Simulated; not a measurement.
# Simulated STM of Au(322), part 2 of 2

Wanted: filled- and empty-state images of Au(322).

Plane-wave DFT, PBE, built-in PAW (the session's first sound run).

So far, work function, upper face (eV): step 2 (relaxing the slab) 5.17.

## (3) Images and spectra (continued)

Band density in the cb plane at fractional x = 0.500, with atoms of Au within 0.2 Å of it.

Values in Å⁻³, 13 rows by 16 columns, each cell a mean:
```
0.00 0.02 0.21 0.38 0.03 0.02 0.01 0.08 0.26 0.04 0.02 0.02 0.01 0.00 0.00 0.00
0.00 0.01 0.05 0.08 0.01 0.01 0.01 0.18 0.39 0.06 0.02 0.02 0.01 0.00 0.00 0.00
0.00 0.00 0.01 0.02 0.01 0.06 0.18 0.04 0.06 0.01 0.01 0.03 0.01 0.00 0.00 0.00
0.00 0.00 0.01 0.02 0.02 0.23 0.44 0.06 0.01 0.01 0.15 0.35 0.06 0.00 0.00 0.00
0.00 0.00 0.01 0.05 0.09 0.06 0.12 0.01 0.01 0.01 0.21 0.32 0.06 0.00 0.00 0.00
0.00 0.00 0.02 0.21 0.38 0.03 0.01 0.01 0.02 0.12 0.05 0.04 0.01 0.00 0.00 0.00
0.01 0.04 0.05 0.12 0.15 0.01 0.02 0.01 0.07 0.40 0.11 0.01 0.00 0.00 0.00 0.00
0.02 0.21 0.41 0.04 0.01 0.01 0.02 0.07 0.05 0.19 0.04 0.01 0.00 0.00 0.00 0.00
0.02 0.21 0.31 0.03 0.02 0.01 0.16 0.42 0.06 0.02 0.02 0.01 0.00 0.00 0.00 0.00
0.01 0.02 0.02 0.01 0.02 0.03 0.11 0.25 0.03 0.02 0.02 0.01 0.00 0.00 0.00 0.00
0.00 0.01 0.02 0.01 0.13 0.35 0.05 0.02 0.01 0.02 0.07 0.02 0.00 0.00 0.00 0.00
0.00 0.01 0.02 0.02 0.16 0.32 0.04 0.02 0.01 0.09 0.38 0.10 0.01 0.00 0.00 0.00
0.00 0.01 0.12 0.21 0.02 0.03 0.01 0.01 0.02 0.06 0.26 0.05 0.01 0.00 0.00 0.00
```
Columns run along c (16.0 Å, from fractional 0.25 to 0.87 of the cell), rows up along b (11.9 Å). Atoms in or near the plane, at fractional coordinates: Au at (0.33, 0.38), Au at (0.37, 0.97), Au at (0.40, 0.56), Au at (0.45, 0.15), Au at (0.49, 0.73), Au at (0.53, 0.32), Au at (0.57, 0.90), Au at (0.61, 0.49), Au at (0.65, 0.08), Au at (0.68, 0.68).

By hand: a state at energy E under a flat barrier decays with κ = 0.512 √(barrier in eV) Å⁻¹. For the window at +0.3 V the mean barrier is 5.19 − (+0.15) = 5.04 eV, so κ = 1.15 Å⁻¹ for states at the zone centre; the fit gives 1.19 Å⁻¹. It is larger, as for states with momentum along the surface, which decay faster.

Over the biases and setpoints the corrugation runs from 1.3 to 1.5 Å.

## (4) Varying the input

A run with a changed input: it repeats the earlier run that gave the images with kpoints.mp_grid.grid from [20, 6, 1] to [5, 2, 1]; its output block differs too.

File input.yaml:

```yaml
crystal:
  lattice:
    - [2.88499567, 0.0, 0.0]
    - [0.0, 11.89514187, 0.0]
    - [0.0, 0.0, 25.9059081513]
  atoms:
    - { symbol: Au, position: [0.5, 0.38235294, 0.3281104816] }
    - { symbol: Au, position: [0.0, 0.17647059, 0.347209317] }
    - { symbol: Au, position: [0.5, 0.97058824, 0.3663081524] }
    - { symbol: Au, position: [0.0, 0.76470588, 0.3854069877] }
    - { symbol: Au, position: [0.5, 0.55882353, 0.4045058231] }
    - { symbol: Au, position: [0.0, 0.35294118, 0.4236046585] }
    - { symbol: Au, position: [0.5, 0.1457645005, 0.4483542155] }
    - { symbol: Au, position: [0.0, 0.9369085362, 0.4677076144] }
    - { symbol: Au, position: [0.5, 0.7270167082, 0.4857586935] }
    - { symbol: Au, position: [0.0, 0.5184441459, 0.5055434845] }
    - { symbol: Au, position: [0.5, 0.3170519672, 0.5268450366] }
    - { symbol: Au, position: [0.0, 0.1091177738, 0.5470391776] }
    - { symbol: Au, position: [0.5, 0.8999410378, 0.5662235074] }
    - { symbol: Au, position: [0.0, 0.6882112492, 0.5829058331] }
    - { symbol: Au, position: [0.5, 0.4852222702, 0.613357499] }
    - { symbol: Au, position: [0.0, 0.2835764439, 0.6293368421] }
    - { symbol: Au, position: [0.5, 0.0843389499, 0.6489959808] }
    - { symbol: Au, position: [0.0, 0.8860359135, 0.6682599064] }
    - { symbol: Au, position: [0.5, 0.6823050676, 0.6782932622] }
kpoints:
  mp_grid: { grid: [5, 2, 1] }
hamiltonian:
  xc: pbe
scf:
  occupations: { method: fermi_dirac, width: 0.05 }
  convergence: { dr2_threshold: 1.0e-09 }
  n_extra_bands: 36
efield:
  axis: 3
  dipole_correction: true
  ramp_position: 0.97
  ramp_width: 0.06
output:
  band_densities: [{ e_range: [-1.0, 0] }, { e_range: [0, 1.0] }]
  write_potential: true
  write_density: true
  volumetric_format: npy
```

Launch:

```bash
$ dft run input.yaml --threads 4 --pin off --max-ram 12288MiB --backend cpu --events-out ev --progress --plain --runs-dir out
```

Run time: 31 s. Hardware: 4 threads of Intel Xeon Platinum 8559C (Emerald Rapids), shared host; peak memory 3.9 GiB.

```csv
quantity,this run,earlier run,difference
"work function, upper face (eV)",5.247,5.189,0.058
"work function, lower face (eV)",5.191,5.135,0.056
dipole along the normal (e·Å),-0.01073,-0.01024,-4.9e-4
decay constant at -1 V (Å⁻¹),1.257,1.257,3.2e-4
"corrugation at -1 V, setpoint from 3.5 Å (Å)",1.285,1.257,0.028
decay constant at +1 V (Å⁻¹),1.154,1.154,6.5e-4
"corrugation at +1 V, setpoint from 3.5 Å (Å)",1.269,1.460,-0.19
```

What moves beyond 0.01 in its unit (for the dipole 0.5 % and 5e-5 e·Å, for corrugations under 0.1 Å a tenth of their size): corrugation at +1 V, setpoint from 3.5 Å (-0.192 Å), dipole along the normal (-0.000492 e·Å), work function, upper face (+0.0584 eV), work function, lower face (+0.0558 eV) and corrugation at -1 V, setpoint from 3.5 Å (+0.0283 Å).

The change shows in the results, which are not taken further.

## (5) A changed input

This step: plane-wave DFT, PBE, built-in PAW; Tersoff-Hamann images, but for the change named below.

Another changed input: it repeats the earlier run that gave the images with hamiltonian.dispersion to d4 and scf.occupations.width from 0.05 to 0.3; its output block differs too.

Edit input.yaml of step 4 so:

```diff
@@ -26,7 +26,8 @@
 kpoints:
-  mp_grid: { grid: [5, 2, 1] }
+  mp_grid: { grid: [20, 6, 1] }
 hamiltonian:
   xc: pbe
+  dispersion: d4
 scf:
-  occupations: { method: fermi_dirac, width: 0.05 }
+  occupations: { method: fermi_dirac, width: 0.3 }
   convergence: { dr2_threshold: 1.0e-09 }
```

The job ended after 3.5 min (4 threads; peak memory 9.5 GiB).

```csv
quantity,this run,earlier run,difference
"work function, upper face (eV)",5.211,5.189,0.022
"work function, lower face (eV)",5.167,5.135,0.032
dipole along the normal (e·Å),-0.008369,-0.01024,0.0019
decay constant at -1 V (Å⁻¹),1.258,1.257,0.0011
"corrugation at -1 V, setpoint from 3.5 Å (Å)",1.256,1.257,-6.2e-4
decay constant at +1 V (Å⁻¹),1.154,1.154,2.8e-4
"corrugation at +1 V, setpoint from 3.5 Å (Å)",1.461,1.460,2.6e-4
```

What moves beyond 0.01 in its unit (for the dipole 0.5 % and 5e-5 e·Å, for corrugations under 0.1 Å a tenth of their size): dipole along the normal (+0.00187 e·Å), work function, lower face (+0.0322 eV) and work function, upper face (+0.0223 eV).

The change shows in the results, which are not taken further.

## (6) Summary of results

| Property | Result |
| --- | --- |
| work function | 5.19 eV |
| filled states, sample bias -0.3 V, setpoint the mean density at 3.5 Å | corrugation 1.3 Å, highest over Au |
| filled states, sample bias -1 V, setpoint the mean density at 3.5 Å | corrugation 1.3 Å, highest over Au |
| filled states, sample bias -2 V, setpoint the mean density at 3.5 Å | corrugation 1.3 Å, highest over Au |
| empty states, sample bias +0.3 V, setpoint the mean density at 3.5 Å | corrugation 1.5 Å, highest over Au |
| empty states, sample bias +1 V, setpoint the mean density at 3.5 Å | corrugation 1.5 Å, highest over Au |
| empty states, sample bias +2 V, setpoint the mean density at 3.5 Å | corrugation 1.4 Å, highest over Au |

**Reading.** The bright spots lie over Au in the filled states and over Au in the empty states, with corrugations from 1.3 to 1.5 Å. Between 3 and 5 Å the density falls as exp(−2κz) with κ from 1.09 to 1.30 Å⁻¹, so the current drops by a factor of 8.8 to 13 per ångström. On this stepped face the corrugation is mostly the profile of the step. The Tersoff-Hamann model takes an s-wave tip and leaves out forces between tip and sample. The in-plane cell was held at the value typed in, not relaxed. Spin-orbit coupling is left out, which matters for the bands of elements this heavy.

[Logs are printed without paths, hosts, clocks, repeated set-up lines and the standing remarks that a program may print on its own settings, such as how far it seeks lower states.]

[Hosts, paths, dates, database ids (printed as entryN), source tags and the programs' standing remarks are cut or masked in the printed files.]
